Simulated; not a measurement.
## 1 ML Cr on Cu(111), fcc site, 3 substrate layers: which magnetic order is lowest

Does 1 ML Cr on Cu(111), fcc site, 3 substrate layers prefer parallel or opposed moments?

Method: PBE; plane-wave spin-polarised DFT, collinear, PAW, relaxation of atoms; PAW set soft_1.

**1. The structure**

The cell holds 4 atoms: 3 Cu and 1 Cr. Cell: a = 2.556 Å, b = 2.556 Å, c = 20.264 Å, α = 90.0°, β = 90.0°, γ = 120.0°. pseudomorphic film on the measured substrate lattice, hard-sphere layer spacings, unrelaxed, 14 A of vacuum. Vacuum lies along c.

**2. Coarse relaxation**

The atoms that the input leaves free are moved downhill until their forces fall under the threshold; the cell stays fixed.

input.yaml reads:

```yaml
crystal:
  lattice:
    - [2.556191, 0.0, 0.0]
    - [-1.278096, 2.213726, 0.0]
    - [0.0, 0.0, 20.263696]
  atoms:
    - { symbol: Cu, position: [0.0, 0.0, 0.345445] }
    - { symbol: Cu, position: [0.666667, 0.333333, 0.448443] }
    - { symbol: Cu, position: [0.333333, 0.666667, 0.551441] }
    - { symbol: Cr, position: [0.0, 0.0, 0.654555], spin: 2.5 }
magnetization:
  spin_polarized: true
kpoints:
  mp_grid: { grid: [10, 10, 1] }
hamiltonian:
  xc: pbe
  pseudopotentials: { kind: paw, paw: { folder: soft_1 } }
scf:
  occupations: { method: fermi_dirac, width: 0.1 }
  lower_state_search: "off"
relax:
  adjacent_minimum: "off"
  f_tol: 0.05
  max_steps: 40
```

The run is started by

```sh
$ dft run input.yaml --threads 4 --pin off --max-ram 8192MiB --backend cpu --events-out ev --progress --plain --runs-dir out
```

Numbers of over 12 decimals in the logs are rounded to 6 here.

Log:

```text
Warning: the atoms were moved onto the symmetric positions of the space group found under crystal.symmetry.tolerance 1.0e-5 (fractional; no operation is sought that the atoms, as they stand in a round, miss by more than twice it, and no atom is moved by as much as it), and the run uses the moved positions. Before a round's move an operation carried an atom to 2.56e-6 Å from where it should land, the largest such dist [...]
Engine: dft, aarch64-unknown-linux-gnu
Pseudopotentials: kind: paw
Pseudopotential: Cu, paw, valence charge 19, recommended cutoff 420 eV (normal), soft_1/Cu.paw
Pseudopotential: Cr, paw, valence charge 14, recommended cutoff 420 eV (normal), soft_1/Cr.paw
Functional definition: PBE
  parameter kappa = 0.804
  parameter beta = 0.066725
  exchange = pbe_x(kappa = kappa, mu = beta*pi^2/3)
  correlation = pbe_c(beta = beta)
Crystal: 4 atoms, lattice volume = 114.666 Å³
Basis set: ecut = 420 eV, 2269 PW (Γ), exchange–correlation on 36×36×288 points (8 copies of the dense FFT grid, shifted against one another)
Bands: 45, of which v1, the nominal top of the filled ones, is band 36 counted from 1 (35 counted from 0)
Symmetry: 6 space group operations
Space group: P3m1 (ITA 156), of the structure as read, at distance tolerance 4.9e-5 Å
Magnetic group: BNS 156.49 (UNI 1279), of the structure as read, at distance tolerance 4.9e-5 Å
k-points: 14 of 100 (time reversal used)
Non-local potential: Cu, projectors of the file, l = 0: 3, l = 1: 2, l = 2: 3, l = 3: 1
Non-local potential: Cr, projectors of the file, l = 0: 3, l = 1: 2, l = 2: 3, l = 3: 1
PAW form: soft (Blöchl's): semilocal exchange-correlation on the pseudo side does not see the compensation charge
PAW one-centre angular grid: Cu, 590 points (default); XC on 64 Gauss nodes
PAW one-centre angular grid: Cr, 590 points (default); XC on 64 Gauss nodes
Initial density: superposition of atomic densities (neutral atoms: chi_scale 0, normalization atom)
Starting moments: Σ|m| = 2.5 μB on 1 of 4 sites
Initial wavefunctions: pseudopotential atomic-orbital guess
Functional: x = pbe(κ = 0.804, μ = 0.219515), c = pbe(β = 0.066725)
SCF iter   1: F=—  HF=-23255.162237 eV  |F-HF|=—  |Δ(HF+E_count)|=         —  Δρ=1.06e-1 (↑1.06e-1 ↓1.04e-1)  dr2=5.79e1  dr2_m=1.55e0  M=1.498 μB ∫|m|=1.543 μB  β_m=0.30  ethr=3.10e-3  ⟨swp⟩=8.5  Hψ=5487  notcnv=0  defer=6
preconditioner: auto → LDOS  [metal: Δε(μ)=0.038 eV  Ē_g=6.735 eV  σ=0.100 eV  W_gap=0.09  n_scr=16 (ndim 8)  ℏωp=21.7 eV  f_vac=0.530  D(μ)=5.24/eV (n_scr^D=36)]
spin=Collinear: LDOS preconditioning applied to the charge; magnetization (m = ρ↑ − ρ↓) channel mixes plain (no charge-response kernel on spin).
SCF iter   2: F=—  HF=-23251.907853 eV  |F-HF|=—  |Δ(HF+E_count)|=    3.25e0  Δρ=3.99e-2 (↑1.86e-2 ↓3.99e-2)  dr2=3.52e1  dr2_m=3.38e-1  M=1.791 μB ∫|m|=1.823 μB  β_m=0.30  ethr=3.10e-3  ⟨swp⟩=2.8  Hψ=2829  notcnv=0  defer=35
SCF iter   3: F=—  HF=-23251.610560 eV  |F-HF|=—  |Δ(HF+E_count)|=   2.97e-1  Δρ=4.68e-2 (↑3.20e-2 ↓4.68e-2)  dr2=2.97e1  dr2_m=1.86e-1  M=1.739 μB ∫|m|=1.779 μB  β_m=0.30  ethr=3.10e-3  ⟨swp⟩=2.0  Hψ=2139  notcnv=0  defer=42
SCF iter   4: F=—  HF=-23251.242293 eV  |F-HF|=—  |Δ(HF+E_count)|=   3.68e-1  Δρ=2.65e-2 (↑2.14e-2 ↓2.65e-2)  dr2=1.02e1  dr2_m=2.66e-2  M=1.898 μB ∫|m|=1.947 μB  β_m=1.00  ethr=3.10e-3  ⟨swp⟩=2.1  Hψ=1936  notcnv=0  defer=42
SCF iter   5: F=—  HF=-23251.120622 eV  |F-HF|=—  |Δ(HF+E_count)|=   1.22e-1  Δρ=1.41e-2 (↑1.41e-2 ↓1.23e-2)  dr2=1.91e0  dr2_m=6.13e-2  M=1.642 μB ∫|m|=1.753 μB  β_m=0.30  ethr=3.10e-3  ⟨swp⟩=2.0  Hψ=1701  notcnv=0  defer=36
SCF iter   6: F=—  HF=-23251.093597 eV  |F-HF|=—  |Δ(HF+E_count)|=   2.70e-2  Δρ=9.20e-3 (↑7.56e-3 ↓9.20e-3)  dr2=1.91e-1  dr2_m=6.47e-2  M=1.501 μB ∫|m|=1.633 μB  β_m=0.30  ethr=2.69e-3  ⟨swp⟩=2.0  Hψ=1586  notcnv=0  defer=36
[...]
iter 28 did not close the SCF: its close was put off for a magnetic moment that had not settled (scf_convergence_deferred on its scf_iter line)
SCF iter  28: F=-23251.211927 eV  HF=-23251.211937 eV  |F-HF|=1.00e-5  |Δ(HF+E_count)|=   4.09e-5  Δρ=6.29e-5 (↑6.29e-5 ↓5.86e-5)  dr2=1.49e-5  dr2_m=1.00e-6  M=0.001 μB ∫|m|=0.002 μB  β_m=0.94  ethr=4.73e-8  ⟨swp⟩=5.0  Hψ=3943  notcnv=0
iter 29 did not close the SCF: its close was put off for a magnetic moment that had not settled (scf_convergence_deferred on its scf_iter line)
SCF iter  29: F=-23251.211928 eV  HF=-23251.211938 eV  |F-HF|=9.77e-6  |Δ(HF+E_count)|=   4.12e-7  Δρ=5.06e-5 (↑5.02e-5 ↓5.06e-5)  dr2=1.12e-5  dr2_m=3.16e-7  M=-0.011 μB ∫|m|=0.013 μB  β_m=0.79  ethr=2.09e-8  ⟨swp⟩=2.1  Hψ=4144  notcnv=0
iter 30 did not close the SCF: its close was put off for a magnetic moment that had not settled (scf_convergence_deferred on its scf_iter line)
SCF iter  30: F=-23251.211937 eV  HF=-23251.211939 eV  |F-HF|=1.41e-6  |Δ(HF+E_count)|=   9.65e-7  Δρ=2.35e-5 (↑2.34e-5 ↓2.35e-5)  dr2=1.39e-6  dr2_m=4.95e-8  M=-0.004 μB ∫|m|=0.005 μB  β_m=0.65  ethr=1.57e-8  ⟨swp⟩=2.0  Hψ=3999  notcnv=0
SCF iter  31: F=-23251.211938 eV  HF=-23251.211939 eV  |F-HF|=4.48e-7  |Δ(HF+E_count)|=   1.90e-7  Δρ=1.31e-5 (↑1.31e-5 ↓1.31e-5)  dr2=4.83e-7  dr2_m=1.54e-8  M=-0.001 μB ∫|m|=0.001 μB  ethr=1.96e-9  ⟨swp⟩=1.1  Hψ=3554  notcnv=0
WARN: the starting moments were not kept: the SCF closed with an absolute magnetisation of 1.2e-3 μB, where they sum to 2.5 μB in size (1 site). That is at most 0.1 of that sum. Measured as dr2_m measures the in/out step, that magnetisation stands 1.0e-6 eV from none, at or under the dr2_threshold of 6.3e-5 eV: it is no larger than a step whose dr2_m would equal this threshold. The system may hold no moment; this SCF [...]
SCF 1 converged in 31 iterations: F = -23251.211938 eV  dr2 = 4.83e-7
[...]
relax step   1: F+E_penalty+E_count = -23251.21193841 eV  Δ(F+E_penalty+E_count) = +0.000e0 eV  max|allowed force component| = 1.874e-1 eV/Å  Δτ_max = 0.0000 Å  (31 SCF iters, dr2 threshold 6.25e-5 eV, accepted)
[...]
relax step   2: F+E_penalty+E_count = -23251.21492292 eV  Δ(F+E_penalty+E_count) = -2.985e-3 eV  max|allowed force component| = 7.953e-2 eV/Å  Δτ_max = 0.0186 Å  (17 SCF iters, accepted)
[...]
relax step   3: F+E_penalty+E_count = -23251.21564638 eV  Δ(F+E_penalty+E_count) = -7.235e-4 eV  max|allowed force component| = 1.431e-3 eV/Å  Δτ_max = 0.0150 Å  (12 SCF iters, accepted)
SCF converged after 12 iterations
Magnetization: 0.0002 μB (35.5001 up, 35.4999 down)
Absolute magnetization: 0.0002 μB (∫|ρ↑−ρ↓|, with the PAW one-centre terms)
Spin contamination: 0.0000 ħ² per cell (⟨S²⟩ above its minimum at these occupations)
Per-site moments (μB) at R_I (Å): [(-4.0190158759831055e-6, 1.054429), (-2.7162798520160177e-6, 1.054429), (5.314113067972775e-6, 1.054429), (0.00015739, 1.054429)]
Free energy (F): -23251.215646 eV
Harris-Foulkes:  -23251.215646 eV  (|F-HF|=2.47e-10)
Internal energy: -23251.110302 eV  (E = F + TS)
E sigma→0 (E₀):  -23251.162974 eV
Entropy (-TS):   -0.105344 eV (-26.336 meV/atom)
Fermi energy:    4.101420 eV
--- Per-component energies (eV) ---
  E_band       = -2148.775825
  E_kinetic    = 1084.558301
  E_local      = -115512.185744  (includes V_loc(G=0)·N_el)
  E_nonlocal   = 2714.128281
  E_hartree    = 56236.472799
  E_xc         = -319.981984
  E_vxc        = -410.791973  (∫ρ·V_xc dr)
  E_paw        = -6665.364037  (= ΣΔE_a)
  E_vpaw       = -2497.434063  (= ΣTr[D̂ρ^β])
  E_aug_tail   = 0.003682  (compensation charges beyond the density's cutoff)
  E_ewald      = 39211.258400
  E_smearing   = -0.105344  (= −TS)
  E_closure    = 0.000000  (closes the sum)
  Σ components = -23251.215646   (vs F -23251.215646, Δ=0.00e0)
--- Forces (eV/Å), atoms counted from 1 ---
  atom   1  Cu    -0.00000000     0.00000000    -0.00087883
  atom   2  Cu    -0.00000000    -0.00000000    -0.00138432
  atom   3  Cu     0.00000000     0.00000000     0.00143162
  atom   4  Cr    -0.00000000    -0.00000000     0.00083303
  max |Σ_I F_I| component: 1.49e-6 eV/Å
--- Relaxed structure (3 steps of the walk, 3 accepted, 0 SCFs on fresh bases) ---
  F+E_penalty+E_count = -23251.21564638 eV   max|allowed force component| = 1.431e-3 eV/Å
  atoms:
    - { symbol: Cu, position: [-7.698415986598213e-19, 0, 0.344570] }
    - { symbol: Cu, position: [0.666667, 0.333333, 0.447719] }
    - { symbol: Cu, position: [0.333333, 0.666667, 0.551381] }
    - { symbol: Cr, position: [1.4593611442169521e-18, 0, 0.656213] }
```

Run time: 25 s. Hardware: 4 threads of Arm Neoverse V1, shared host; peak memory 0.47 GiB; 96 s of CPU time.

Relaxation path:

| step | energy less that of the first step (eV) | largest force component (eV/Å) |
| --- | --- | --- |
| 1 | 0.0000 | 0.1874 |
| 2 | -0.0030 | 0.0795 |
| 3 | -0.0037 | 0.0014 |

The run keeps the 6 symmetry operations that it works with, so distortions that break them were not tested.

The atoms that moved most (Å):

| atom | dx | dy | dz | length |
| --- | --- | --- | --- | --- |
| Cr4 | 0.000 | 0.000 | 0.034 | 0.034 |
| Cu1 | 0.000 | 0.000 | -0.018 | 0.018 |
| Cu2 | 0.000 | 0.000 | -0.015 | 0.015 |

Final coordinates:

```xyz
4
Lattice="2.5562 0.0000 0.0000 -1.2781 2.2137 0.0000 0.0000 0.0000 20.2637" Properties=species:S:1:pos:R:3
Cu    0.0000    0.0000    6.9823
Cu    1.2781    0.7379    9.0724
Cu    0.0000    1.4758   11.1730
Cr    0.0000    0.0000   13.2973
```

The relaxation ends 0.9 meV an atom lower, with a largest force component of 0.0014 eV/Å.

**3. Relaxation**

The relaxation goes on from the geometry reached so far.

input.yaml, the sections that differ from step 2:

```yaml
crystal:
  lattice:
    - [2.5561908, 2.9e-07, 0.0]
    - [-1.27809565, 2.21372603, 0.0]
    - [0.0, 0.0, 20.263696]
  atoms:
    - { symbol: Cu, position: [0.0, 0.0, 0.34457029] }
    - { symbol: Cu, position: [0.66666667, 0.33333333, 0.4477193] }
    - { symbol: Cu, position: [0.33333333, 0.66666667, 0.55138125] }
    - { symbol: Cr, position: [0.0, 0.0, 0.65621316], spin: 2.5 }
kpoints:
  mp_grid: { grid: [16, 16, 1] }
relax:
  adjacent_minimum: "off"
  f_tol: 0.01
  max_steps: 60
# magnetization, hamiltonian, scf: as in step 2
```

Log:

```text
[...]
Crystal: 4 atoms, lattice volume = 114.666 Å³
Basis set: ecut = 420 eV, 2269 PW (Γ), exchange–correlation on 36×36×288 points (8 copies of the dense FFT grid, shifted against one another)
Bands: 45, of which v1, the nominal top of the filled ones, is band 36 counted from 1 (35 counted from 0)
Symmetry: 6 space group operations
[...]
k-points: 30 of 256 (time reversal used)
[...]
Starting moments: Σ|m| = 2.5 μB on 1 of 4 sites
[...]
SCF iter   1: F=—  HF=-23255.137646 eV  |F-HF|=—  |Δ(HF+E_count)|=         —  Δρ=1.06e-1 (↑1.06e-1 ↓1.04e-1)  dr2=5.80e1  dr2_m=1.51e0  M=1.508 μB ∫|m|=1.557 μB  β_m=0.30  ethr=3.10e-3  ⟨swp⟩=9.2  Hψ=12122  notcnv=0  defer=10
[...]
SCF iter  33: F=-23251.222373 eV  HF=-23251.222373 eV  |F-HF|=3.06e-9  |Δ(HF+E_count)|=   8.29e-9  Δρ=1.35e-6 (↑1.35e-6 ↓1.35e-6)  dr2=4.35e-9  dr2_m=3.37e-10  M=0.000 μB ∫|m|=0.000 μB  ethr=4.82e-11  ⟨swp⟩=1.0  Hψ=6952  notcnv=0
[...]
SCF 1 converged in 33 iterations: F = -23251.222373 eV  dr2 = 4.35e-9
[...]
relax step   1: F+E_penalty+E_count = -23251.22237326 eV  Δ(F+E_penalty+E_count) = +0.000e0 eV  max|allowed force component| = 5.570e-2 eV/Å  Δτ_max = 0.0000 Å  (33 SCF iters, dr2 threshold 2.50e-6 eV, accepted)
[...]
relax step   2: F+E_penalty+E_count = -23251.22253557 eV  Δ(F+E_penalty+E_count) = -1.623e-4 eV  max|allowed force component| = 3.356e-2 eV/Å  Δτ_max = 0.0029 Å  (9 SCF iters, dr2 threshold 1.94e-7 eV, accepted)
[...]
relax step   3: F+E_penalty+E_count = -23251.22261757 eV  Δ(F+E_penalty+E_count) = -8.200e-5 eV  max|allowed force component| = 1.368e-3 eV/Å  Δτ_max = 0.0037 Å  (15 SCF iters, accepted)
SCF converged after 15 iterations
Magnetization: 0.0000 μB (35.5000 up, 35.5000 down)
Absolute magnetization: 0.0000 μB (∫|ρ↑−ρ↓|, with the PAW one-centre terms)
[...]
Per-site moments (μB) at R_I (Å): [(-3.957322140969592e-7, 1.052911), (-1.0466197999491168e-7, 1.052911), (1.3293842843155959e-6, 1.054429), (3.800468666463219e-5, 1.054429)]
Free energy (F): -23251.222618 eV
[...]
Internal energy: -23251.118085 eV  (E = F + TS)
E sigma→0 (E₀):  -23251.170351 eV
Entropy (-TS):   -0.104533 eV (-26.133 meV/atom)
Fermi energy:    4.100505 eV
[...]
--- Forces (eV/Å), atoms counted from 1 ---
  atom   1  Cu    -0.00000000    -0.00000000     0.00006850
  atom   2  Cu     0.00000000     0.00000000    -0.00058821
  atom   3  Cu    -0.00000000     0.00000000     0.00136680
  atom   4  Cr     0.00000000    -0.00000000    -0.00085276
  max |Σ_I F_I| component: 5.67e-6 eV/Å
--- Relaxed structure (3 steps of the walk, 3 accepted, 0 SCFs on fresh bases) ---
  F+E_penalty+E_count = -23251.22261757 eV   max|allowed force component| = 1.368e-3 eV/Å
  atoms:
    - { symbol: Cu, position: [0, 0, 0.344620] }
    - { symbol: Cu, position: [0.666667, 0.333333, 0.447395] }
    - { symbol: Cu, position: [0.333333, 0.666667, 0.551431] }
    - { symbol: Cr, position: [0, 0, 0.656438] }
```

Elapsed: 47 s, on 4 threads; peak memory 0.56 GiB; 3.1 min of CPU time.

Relaxation path:

| step | energy less that of the first step (eV) | largest force component (eV/Å) |
| --- | --- | --- |
| 1 | 0.0000 | 0.0557 |
| 2 | -0.0002 | 0.0336 |
| 3 | -0.0002 | 0.0014 |

The run keeps the 6 symmetry operations that it works with, so distortions that break them were not tested.

The relaxed structure:

```cif
data_structure
_symmetry_space_group_name_H-M 'P 1'
_symmetry_Int_Tables_number 1
_cell_length_a 2.5562
_cell_length_b 2.5562
_cell_length_c 20.2637
_cell_angle_alpha 90.000
_cell_angle_beta 90.000
_cell_angle_gamma 120.000
_cell_volume 114.67
loop_
_atom_site_label
_atom_site_type_symbol
_atom_site_fract_x
_atom_site_fract_y
_atom_site_fract_z
_atom_site_occupancy
Cu1 Cu 0.00000 0.00000 0.34462 1
Cu2 Cu 0.66667 0.33333 0.44740 1
Cu3 Cu 0.33333 0.66667 0.55143 1
Cr4 Cr 0.00000 0.00000 0.65644 1
```

First to last step the energy falls by 0.000 eV; the largest move, 0.007 Å, is that of Cu2.

(Part 1 of 2 ends here.)

[Logs and program files are shortened in this print: banners, set-up blocks, solver, clock and traceback lines can be left out without a mark of their own.]

[Logs are printed without paths, hosts, clocks, repeated set-up lines and the standing remarks that a program may print on its own settings, such as how far it seeks lower states.]

[Hosts, paths, dates, database ids (printed as entryN), source tags and the programs' standing remarks are cut or masked in the printed files.]

[Where a cell is said to come from a database of computed structures, the database is the Materials Project.]
